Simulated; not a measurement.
# Bi monolayer: modes against biaxial strain in the plane of the sheet

Wanted: the shifts of the zone-centre modes of Bi monolayer with strain.

Calculated with an electronic-structure code; DFT PBE, scalar-relativistic, plane waves, PAW; PAW set soft_1.

### Step 1. The starting structure

The cell holds 2 atoms: 2 Bi. Its edges and angles: a = 4.330 Å, b = 4.330 Å, c = 27.260 Å, α = 90.0°, β = 90.0°, γ = 120.0°. Vacuum lies along c. The height across the vacuum is the one that the program set for its solve, not the one typed.

### Step 2. Bringing the structure to rest

Harmonic phonons are second derivatives at a point where the forces vanish, and they are wanted at zero stress, so atoms and cell are relaxed first. The program lengthens the typed cell of 20.0 Å along the normal to 27.3 Å, as its cut-off of the electrostatics needs, and moves no atom.

input.yaml

```yaml
crystal:
  lattice:
    - [4.33, 0.0, 0.0]
    - [-2.165, 3.74989, 0.0]
    - [0.0, 0.0, 20.0]
  atoms:
    - { symbol: Bi, position: [0.333333, 0.666667, 0.54325] }
    - { symbol: Bi, position: [0.666667, 0.333333, 0.45675] }
  periodic: [true, true, false]
kpoints:
  mp_grid: { grid: [9, 9, 1] }
hamiltonian:
  xc: pbe
  pseudopotentials: { kind: paw, paw: { folder: soft_1 } }
scf:
  occupations: { method: gaussian, width: 0.02 }
output:
  forces: true
  stress: true
  eigenvalues: true
  write_density: true
  write_potential: true
  elf: true
  volumetric_format: npy
relax:
  adjacent_minimum: "off"
  f_tol: 0.005
  max_steps: 80
  cell: { stress_2d_tol: 0.02 }
```

The run is started by

```sh
$ dft run input.yaml --threads 4 --pin off --max-ram 16384MiB --backend cpu --events-out ev --progress --plain --runs-dir out
```

Numbers of over 12 decimals in the logs are rounded to 6 here.

The program printed:

```text
Warning: crystal.periodic: the lattice vector that does not repeat stood 0.000° off the slab's normal, 20.000 Å along it as the deck builds it. The run solves the slab on a vector along the normal, 27.260 Å long, with every atom where it was (on the deck's vector they left 18.27 Å outside them, and the widest stretch free of ions among them is 1.73 Å). A fractional position that the run reports is one of the run's ce [...]
Warning: the atoms were moved onto the symmetric positions of the space group found under crystal.symmetry.tolerance 1.0e-5 (fractional; no operation is sought that the atoms, as they stand in a round, miss by more than twice it, and no atom is moved by as much as it), and the run uses the moved positions. Before a round's move an operation carried an atom to 4.33e-6 Å from where it should land, the largest such dist [...]
crystal.periodic: the lattice vector that does not repeat stood 0.000° off the slab's normal, 20.000 Å along it as the deck builds it. The run solves the slab on a vector along the normal, 27.260 Å long, with every atom where it was (on the deck's vector they left 18.27 Å outside them, and the widest stretch free of ions among them is 1.73 Å). A fractional position that the run reports is one of the run's cell, which [...]
Engine: dft, aarch64-unknown-linux-gnu
Pseudopotentials: kind: paw
Pseudopotential: Bi, paw, valence charge 15, recommended cutoff 420 eV (normal), soft_1/Bi.paw
Functional definition: PBE
  parameter kappa = 0.804
  parameter beta = 0.066725
  exchange = pbe_x(kappa = kappa, mu = beta*pi^2/3)
  correlation = pbe_c(beta = beta)
Crystal: 2 atoms, lattice volume = 442.621 Å³
Basis set: ecut = 420 eV, 8665 PW (Γ), exchange–correlation on 60×60×384 points (8 copies of the dense FFT grid, shifted against one another)
Bands: 19, of which v1, the nominal top of the filled ones, is band 15 counted from 1 (14 counted from 0)
Symmetry: 12 space group operations
Space group: P-3m1 (ITA 164), of the structure as read, at distance tolerance 7.6e-5 Å
k-points: 12 of 81
Non-local potential: Bi, projectors of the file, l = 0: 2, l = 1: 2, l = 2: 2, l = 3: 1
PAW form: soft (Blöchl's): semilocal exchange-correlation on the pseudo side does not see the compensation charge
PAW one-centre angular grid: Bi, 590 points (default); XC on 64 Gauss nodes
Initial density: superposition of atomic densities (neutral atoms: chi_scale 0, normalization atom)
Initial wavefunctions: pseudopotential atomic-orbital guess
Functional: x = pbe(κ = 0.804, μ = 0.219515), c = pbe(β = 0.066725)
iter 1 solved again at ethr=8.91e-4 eV; its pass at ethr=3.10e-3 eV (dr2=2.67e-1 eV) is discarded
SCF iter   1: F=—  HF=-24798.300610 eV  |F-HF|=—  |Δ(HF+E_count)|=         —  Δρ=6.45e-3  dr2=2.70e-1  ethr=8.91e-4  ⟨swp⟩=1.9  Hψ=2232  notcnv=0
preconditioner: auto → Resta (q_TF=auto, 1.742 Å⁻¹)  ε∞=1.5  [insulator: Δε(μ)=0.654 eV  Ē_g=6.786 eV  σ=0.020 eV  W_gap=1.00  n_scr=44 (ndim 8)  ℏωp=5.0 eV  f_vac=0.761  D(μ)=0.00/eV (n_scr^D=0)  ε∞_Penn≈1.5  vacuum switching on, ρ_ref=3.3e-3 e/Å³]
SCF iter   2: F=—  HF=-24798.253979 eV  |F-HF|=—  |Δ(HF+E_count)|=   4.66e-2  Δρ=3.42e-3  dr2=5.29e-2  ethr=8.91e-4  ⟨swp⟩=3.0  Hψ=341  notcnv=0
SCF iter   3: F=—  HF=-24798.248551 eV  |F-HF|=—  |Δ(HF+E_count)|=   5.43e-3  Δρ=6.14e-4  dr2=1.92e-3  ethr=1.76e-4  ⟨swp⟩=4.2  Hψ=520  notcnv=0
SCF iter   4: F=—  HF=-24798.248591 eV  |F-HF|=—  |Δ(HF+E_count)|=   4.04e-5  Δρ=1.79e-4  dr2=9.86e-5  ethr=6.39e-6  ⟨swp⟩=3.6  Hψ=552  notcnv=0
SCF iter   5: F=—  HF=-24798.248742 eV  |F-HF|=—  |Δ(HF+E_count)|=   1.51e-4  Δρ=2.13e-5  dr2=4.59e-6  ethr=3.29e-7  ⟨swp⟩=3.2  Hψ=448  notcnv=0
iter 6 did not close the SCF: its close was put off until two iterations running show no level that it waits for move by more than its bar (scf_convergence_deferred on its scf_iter line)
SCF iter   6: F=-24798.248743 eV  HF=-24798.248743 eV  |F-HF|=1.44e-7  |Δ(HF+E_count)|=   9.46e-7  Δρ=4.36e-6  dr2=8.81e-8  ethr=3.33e-10  ⟨swp⟩=17.2  Hψ=2635  notcnv=0
SCF iter   7: F=-24798.248743 eV  HF=-24798.248743 eV  |F-HF|=1.98e-9  |Δ(HF+E_count)|=   1.70e-7  Δρ=6.25e-7  dr2=1.60e-9  ethr=2.94e-10  ⟨swp⟩=9.9  Hψ=1865  notcnv=0
SCF 1 converged in 7 iterations: F = -24798.248743 eV  dr2 = 1.60e-9
  greatest PAW one-centre occupation: 0.987 electrons in one spin orbital (limit 2), on the Bi atom at site 1 (counted from 0), in its partial waves of l = 2
relax step   1: F+E_penalty+E_count = -24798.24874325 eV  Δ(F+E_penalty+E_count) = +0.000e0 eV  max|allowed force component| = 3.390e-3 eV/Å  Δτ_max = 0.0000 Å  P = +0.082 N/m  Ω = 442.621 Å³  fix = [c, alpha, beta]  reactions: c +0.000 N/m  (7 SCF iters, dr2 threshold 1.00e-7 eV, accepted)
Crystal: 2 atoms, lattice volume = 443.710 Å³
Basis set: ecut = 420 eV, 8725 PW (Γ), exchange–correlation on 60×60×384 points (8 copies of the dense FFT grid, shifted against one another)
Initial density: handed on by an earlier stage of this run
Initial wavefunctions: those handed on with the density
iter 1 solved again at ethr=2.06e-8 eV; its pass at ethr=3.10e-3 eV (dr2=6.18e-6 eV) is discarded
SCF iter   1: F=—  HF=-24798.248877 eV  |F-HF|=—  |Δ(HF+E_count)|=         —  Δρ=2.52e-5  dr2=5.29e-6  ethr=2.06e-8  ⟨swp⟩=4.6  Hψ=2050  notcnv=0
preconditioner: auto → Resta (q_TF=auto, 1.741 Å⁻¹)  ε∞=1.6  [insulator: Δε(μ)=0.572 eV  Ē_g=6.855 eV  σ=0.020 eV  W_gap=1.00  n_scr=44 (ndim 8)  ℏωp=5.1 eV  f_vac=0.772  D(μ)=0.00/eV (n_scr^D=0)  ε∞_Penn≈1.6  vacuum switching on, ρ_ref=3.4e-3 e/Å³]
SCF iter   2: F=—  HF=-24798.248879 eV  |F-HF|=—  |Δ(HF+E_count)|=   2.21e-6  Δρ=1.35e-5  dr2=5.72e-7  ethr=1.76e-8  ⟨swp⟩=3.0  Hψ=417  notcnv=0
SCF iter   3: F=—  HF=-24798.248879 eV  |F-HF|=—  |Δ(HF+E_count)|=   5.12e-8  Δρ=5.10e-6  dr2=9.32e-8  ethr=1.91e-9  ⟨swp⟩=2.1  Hψ=294  notcnv=0
SCF iter   4: F=-24798.248879 eV  HF=-24798.248879 eV  |F-HF|=1.83e-9  |Δ(HF+E_count)|=   2.48e-8  Δρ=4.54e-7  dr2=1.01e-9  ethr=4.07e-11  ⟨swp⟩=14.2  Hψ=2319  notcnv=0
SCF 2 converged in 4 iterations: F = -24798.248879 eV  dr2 = 1.01e-9
relax step   2: F+E_penalty+E_count = -24798.24887947 eV  Δ(F+E_penalty+E_count) = -1.362e-4 eV  max|allowed force component| = 3.028e-3 eV/Å  Δτ_max = 0.0010 Å  P = +0.043 N/m  Ω = 443.710 Å³  energy of the carried Pulay correction = -1.333e-5 eV  fix = [c, alpha, beta]  reactions: c +0.000 N/m  (4 SCF iters, dr2 threshold 1.22e-8 eV, accepted)
Crystal: 2 atoms, lattice volume = 444.873 Å³
Basis set: ecut = 420 eV, 8761 PW (Γ), exchange–correlation on 60×60×384 points (8 copies of the dense FFT grid, shifted against one another)
iter 1 solved again at ethr=2.15e-8 eV; its pass at ethr=3.10e-3 eV (dr2=6.44e-6 eV) is discarded
SCF iter   1: F=—  HF=-24798.248812 eV  |F-HF|=—  |Δ(HF+E_count)|=         —  Δρ=1.97e-5  dr2=2.45e-6  ethr=2.15e-8  ⟨swp⟩=4.7  Hψ=2044  notcnv=0
preconditioner: auto → Resta (q_TF=auto, 1.741 Å⁻¹)  ε∞=1.6  [insulator: Δε(μ)=0.571 eV  Ē_g=6.848 eV  σ=0.020 eV  W_gap=1.00  n_scr=44 (ndim 8)  ℏωp=5.1 eV  f_vac=0.772  D(μ)=0.00/eV (n_scr^D=0)  ε∞_Penn≈1.6  vacuum switching on, ρ_ref=3.4e-3 e/Å³]
SCF iter   2: F=—  HF=-24798.248913 eV  |F-HF|=—  |Δ(HF+E_count)|=   1.01e-4  Δρ=1.06e-5  dr2=5.26e-7  ethr=8.15e-9  ⟨swp⟩=2.6  Hψ=347  notcnv=0
SCF iter   3: F=—  HF=-24798.248913 eV  |F-HF|=—  |Δ(HF+E_count)|=   2.19e-7  Δρ=2.57e-6  dr2=4.76e-8  ethr=1.75e-9  ⟨swp⟩=2.2  Hψ=307  notcnv=0
SCF iter   4: F=-24798.248913 eV  HF=-24798.248913 eV  |F-HF|=1.55e-9  |Δ(HF+E_count)|=   1.59e-8  Δρ=3.99e-7  dr2=6.05e-10  ethr=1.15e-11  ⟨swp⟩=12.1  Hψ=2180  notcnv=0
SCF 3 converged in 4 iterations: F = -24798.248913 eV  dr2 = 6.05e-10
relax step   3: F+E_penalty+E_count = -24798.24891279 eV  Δ(F+E_penalty+E_count) = -3.333e-5 eV  max|allowed force component| = 1.108e-2 eV/Å  Δτ_max = 0.0002 Å  P = -0.009 N/m  Ω = 444.873 Å³  energy of the carried Pulay correction = -2.753e-5 eV  fix = [c, alpha, beta]  reactions: c -0.000 N/m  (4 SCF iters, dr2 threshold 3.44e-9 eV, accepted)
[...]
relax step   4: F+E_penalty+E_count = -24798.24888822 eV  Δ(F+E_penalty+E_count) = +2.457e-5 eV  max|allowed force component| = 1.837e-2 eV/Å  Δτ_max = 0.0023 Å  P = +0.003 N/m  Ω = 445.264 Å³  energy of the carried Pulay correction = -3.230e-5 eV  fix = [c, alpha, beta]  (4 SCF iters, dr2 threshold 7.67e-9 eV, rejected (line search))
[...]
relax step   5: F+E_penalty+E_count = -24798.24892085 eV  Δ(F+E_penalty+E_count) = -8.058e-6 eV  max|allowed force component| = 5.848e-5 eV/Å  Δτ_max = 0.0007 Å  P = +0.000 N/m  Ω = 444.885 Å³  energy of the carried Pulay correction = -2.768e-5 eV  fix = [c, alpha, beta]  reactions: c +0.000 N/m  (7 SCF iters, accepted)
Initial wavefunctions: pseudopotential atomic-orbital guess (no wavefunctions were taken with the density)
iter 1 solved again at ethr=7.30e-7 eV; its pass at ethr=3.10e-3 eV (dr2=2.19e-4 eV) is discarded
SCF iter   1: F=—  HF=-24798.248171 eV  |F-HF|=—  |Δ(HF+E_count)|=         —  Δρ=2.50e-5  dr2=6.30e-8  ethr=7.30e-7  ⟨swp⟩=5.4  Hψ=2766  notcnv=0
eigensolver tolerance schedule: the retry pair's looser diagonalisation over-reported the residual by 3474.64 of it (diagonalisation noise at 4.51 of the residual, at the tolerance the schedule requests for it); recorded, not acted on — ethr = c·dr2/N_el stays at c = 1.0e-1
SCF iter   2: F=—  HF=-24798.248713 eV  |F-HF|=—  |Δ(HF+E_count)|=   5.42e-4  Δρ=1.25e-5  dr2=1.80e-8  ethr=2.10e-10  ⟨swp⟩=4.3  Hψ=677  notcnv=0
SCF iter   3: F=—  HF=-24798.248934 eV  |F-HF|=—  |Δ(HF+E_count)|=   2.21e-4  Δρ=2.16e-6  dr2=5.71e-9  ethr=6.00e-11  ⟨swp⟩=3.5  Hψ=513  notcnv=0
SCF iter   4: F=—  HF=-24798.248950 eV  |F-HF|=—  |Δ(HF+E_count)|=   1.68e-5  Δρ=2.92e-7  dr2=4.97e-10  ethr=1.90e-11  ⟨swp⟩=4.1  Hψ=503  notcnv=0
SCF iter   5: F=—  HF=-24798.248951 eV  |F-HF|=—  |Δ(HF+E_count)|=   7.89e-7  Δρ=6.60e-8  dr2=4.97e-11  ethr=1.66e-12  ⟨swp⟩=3.8  Hψ=469  notcnv=0
SCF iter   6: F=—  HF=-24798.248951 eV  |F-HF|=—  |Δ(HF+E_count)|=   4.03e-8  Δρ=1.64e-8  dr2=3.10e-12  ethr=1.00e-12  ⟨swp⟩=1.7  Hψ=245  notcnv=0
SCF iter   7: F=-24798.248951 eV  HF=-24798.248951 eV  |F-HF|=1.82e-11  |Δ(HF+E_count)|=   2.64e-9  Δρ=6.73e-9  dr2=4.18e-13  ethr=1.00e-12  ⟨swp⟩=10.8  Hψ=1428  notcnv=0
SCF 6 converged in 7 iterations: F = -24798.248951 eV  dr2 = 4.18e-13
relax step   6: F+E_penalty+E_count = -24798.24895132 eV  Δ(F+E_penalty+E_count) = -3.047e-5 eV  max|allowed force component| = 6.345e-5 eV/Å  Δτ_max = 0.0000 Å  P = +0.000 N/m  Ω = 444.885 Å³  fix = [c, alpha, beta]  reactions: c +0.000 N/m  stress off target by 1.16e-4 N/m on what of the cell is left free  SCF on the basis re-selected at this cell (its energy is not comparable with the rows above)  (7 SCF iters)
basis re-selected at this cell: Δ(F+E_penalty+E_count) = -3.047e-5 eV, ΔP = +0.000 N/m vs the last step (what re-selecting the basis moved, of the pressure what is left beyond the Pulay correction that the steps carried, after the strain that the cell walked since its last selection, with what the two solves' SCF thresholds leave and, on support functions, any second-order correction that the steps lacked; it is no m [...]
SCF converged after 7 iterations
Free energy (F): -24798.248951 eV
Harris-Foulkes:  -24798.248951 eV  (|F-HF|=1.82e-11)
Internal energy: -24798.248951 eV  (E = F + TS)
E sigma→0 (E₀):  -24798.248951 eV
Fermi energy:    -3.881608 eV
--- Per-component energies (eV) ---
  E_band       = -624.155432
  E_kinetic    = 507.342219
  E_local      = -31072.591841  (includes V_loc(G=0)·N_el)
  E_nonlocal   = 815.733041
  E_hartree    = 14987.570892
  E_xc         = -301.296667
  E_vxc        = -259.617542  (∫ρ·V_xc dr)
  E_paw        = -21327.244864  (= ΣΔE_a)
  E_vpaw       = -590.163510  (= ΣTr[D̂ρ^β])
  E_aug_tail   = 0.000417  (compensation charges beyond the density's cutoff)
  E_ewald      = 11592.237852
  E_smearing   = -0.000000  (= −TS)
  E_closure    = 0.000000  (closes the sum)
  Σ components = -24798.248951   (vs F -24798.248951, Δ=0.00e0)
--- Forces (eV/Å), atoms counted from 1 ---
  atom   1  Bi     0.00000000    -0.00000000    -0.00006345
  atom   2  Bi    -0.00000000     0.00000000     0.00006345
  max |Σ_I F_I| component: 4.63e-18 eV/Å
--- 2D stress c σ (N/m, compression-positive) ---
        0.000116      -0.000000      -0.000000
       -0.000000       0.000116      -0.000000
       -0.000000      -0.000000       0.000000
  P = ½ c Tr σ = 0.0001 N/m
--- Band table (eV; the first three rows and the last of 12) ---
  k-point 0: bands = [... 11 lower, -12.6009, -4.9380, -4.1675, -4.1675, -3.5962, -1.6112, -1.6112, -0.3816]
  k-point 1: bands = [... 11 lower, -12.6444, -5.2636, -4.9094, -4.4186, -2.7809, -1.9496, -1.3995, -0.2304]
  k-point 2: bands = [... 11 lower, -12.8151, -6.3535, -4.9617, -4.9045, -3.1306, -1.4440 (-1.4439°), -1.0881, 0.0841]
  k-point 11: bands = [... 11 lower, -14.3194, -7.3222, -6.1365, -6.1365, -2.7730, -1.1310, -1.1310, 1.9061]
  ° read free of the cell's end (the report's vacuum.weakly_bound_levels)
--- Relaxed structure (5 steps of the walk, 4 accepted, 1 SCFs on fresh bases) ---
  F+E_penalty+E_count = -24798.24895132 eV   max|allowed force component| = 6.345e-5 eV/Å   (the final SCF, on the basis selected at the relaxed cell)
  cell:  # Å, volume = 444.8853 Å³
    - [4.341060, 0.0, 0]
    - [-2.170530, 3.759468, 0]
    - [0, 0, 27.26]
  atoms:
    - { symbol: Bi, position: [0.333333, 0.666667, 0.398496] }
    - { symbol: Bi, position: [0.666667, 0.333333, 0.335179] }
```

Run time: 11 s. Hardware: 4 threads of Arm Neoverse V2, shared host; peak memory 0.69 GiB.

Relaxation path:

```tsv
step	energy less that of the first step (eV)	largest force component (eV/Å)	volume (Å³)
1	0.0000	0.0034	442.62
2	-0.0001	0.0030	443.71
3	-0.0002	0.0111	444.87
4	-0.0001	0.0184	445.26
5	-0.0002	0.0001	444.89
6*	-0.0002	0.0001	444.89
```

Relaxation steps marked * repeat the geometry before them on a plane-wave basis chosen anew for their cell, so energy and pressure can jump there. Relaxation step 4 was tried and not accepted.

The run keeps the 12 symmetry operations that it works with, so distortions that break them were not tested.

```tsv
cell as run	before	after	change
a (Å)	4.330	4.341	+0.3 %
b (Å)	4.330	4.341	+0.3 %
```

Final coordinates:

```xyz
2
Lattice="4.3411 0.0000 0.0000 -2.1705 3.7595 0.0000 0.0000 0.0000 27.2600" Properties=species:S:1:pos:R:3
Bi    0.0000    2.5063   10.8630
Bi    2.1705    1.2532    9.1370
```

Numbers from this step:

| Item | Value |
| --- | --- |
| gap on the k-mesh | 0.5713 eV |
| area per atom | 8.16 Å² |

ELF in the ac plane at fractional y = 0.333, with atoms of Bi within 0.2 Å of it. It is the smooth field of the valence electrons, not physical close to the nuclei.

Ten even steps from '_' (0.00) to '@' (0.63), each cell a mean:
```
____________________________
____________________________
____________________________
____________________________
____________________________
____________________________
____________________________
____________________________
____________________________
____________________________
____________________________
____________________________
::------::..______________..
**##%%##**==::..______..::==
**************++========++**
**++====******++------==****
++::....==##%%##**++++##%%%%
::______..==##@@@@@@@@@@##++
____________..::::----::..__
____________________________
____________________________
____________________________
____________________________
____________________________
```
Columns run along a (4.3 Å), rows up along c (27.3 Å). Atoms in or near the plane, at fractional coordinates: Bi at (0.67, 0.34).

Electrostatic potential energy in the ac plane at fractional y = 0.333, with atoms of Bi within 0.2 Å of it. With pseudopotentials it is smooth inside the atoms' cores, unlike the true potential.

Ten even steps from '_' (-18 eV) to '@' (0 eV), each cell a mean:
```
@@@@@@@@@@@@@@@@@@@@@@@@@@@@
@@@@@@@@@@@@@@@@@@@@@@@@@@@@
@@@@@@@@@@@@@@@@@@@@@@@@@@@@
@@@@@@@@@@@@@@@@@@@@@@@@@@@@
@@@@@@@@@@@@@@@@@@@@@@@@@@@@
@@@@@@@@@@@@@@@@@@@@@@@@@@@@
@@@@@@@@@@@@@@@@@@@@@@@@@@@@
@@@@@@@@@@@@@@@@@@@@@@@@@@@@
@@@@@@@@@@@@@@@@@@@@@@@@@@@@
@@@@@@@@@@@@@@@@@@@@@@@@@@@@
@@@@@@@@@@@@@@@@@@@@@@@@@@@@
@@@@@@@@@@@@@@@@@@@@@@@@@@@@
@@@@@@@@@@@@@@@@@@@@@@@@@@@@
%%%%%%%%%%@@@@@@@@@@@@@@@@@@
##**++**####%%####**####%%%%
##%%%%%%%%**::__________..==
%%@@@@@@%%##==....____..--**
@@@@@@@@@@@@@@@@@@%%@@@@@@@@
@@@@@@@@@@@@@@@@@@@@@@@@@@@@
@@@@@@@@@@@@@@@@@@@@@@@@@@@@
@@@@@@@@@@@@@@@@@@@@@@@@@@@@
@@@@@@@@@@@@@@@@@@@@@@@@@@@@
@@@@@@@@@@@@@@@@@@@@@@@@@@@@
@@@@@@@@@@@@@@@@@@@@@@@@@@@@
```
Columns run along a (4.3 Å; values clipped at the 3rd and 97th percentile), rows up along c (27.3 Å). Atoms in or near the plane, at fractional coordinates: Bi at (0.67, 0.34).

Valence density in the ac plane at fractional y = 0.333, with atoms of Bi within 0.2 Å of it. It is the smooth field of the valence electrons, not physical close to the nuclei.

Ten steps, logarithmic in the rise over the least value, from '0' (0.0 e/Å³) to '9' (5.1 e/Å³), each cell a mean:
```
00000000000000
00000000000000
00000000000000
00000000000000
00000000000000
00000000000000
00000000000000
00000000000000
00000000000000
00000000000000
00000000000000
00000000000000
00000000000000
12222110000011
33333323333322
32222357999864
21011346888753
00000001111110
00000000000000
00000000000000
00000000000000
00000000000000
00000000000000
00000000000000
```
Columns run along a (4.3 Å), rows up along c (27.3 Å). Atoms in or near the plane, at fractional coordinates: Bi at (0.67, 0.34).

[end of part 1 of 3]

[Logs are printed without paths, hosts, clocks, repeated set-up lines and the standing remarks that a program may print on its own settings, such as how far it seeks lower states.]

[Hosts, paths, dates, database ids (printed as entryN), source tags and the programs' standing remarks are cut or masked in the printed files.]
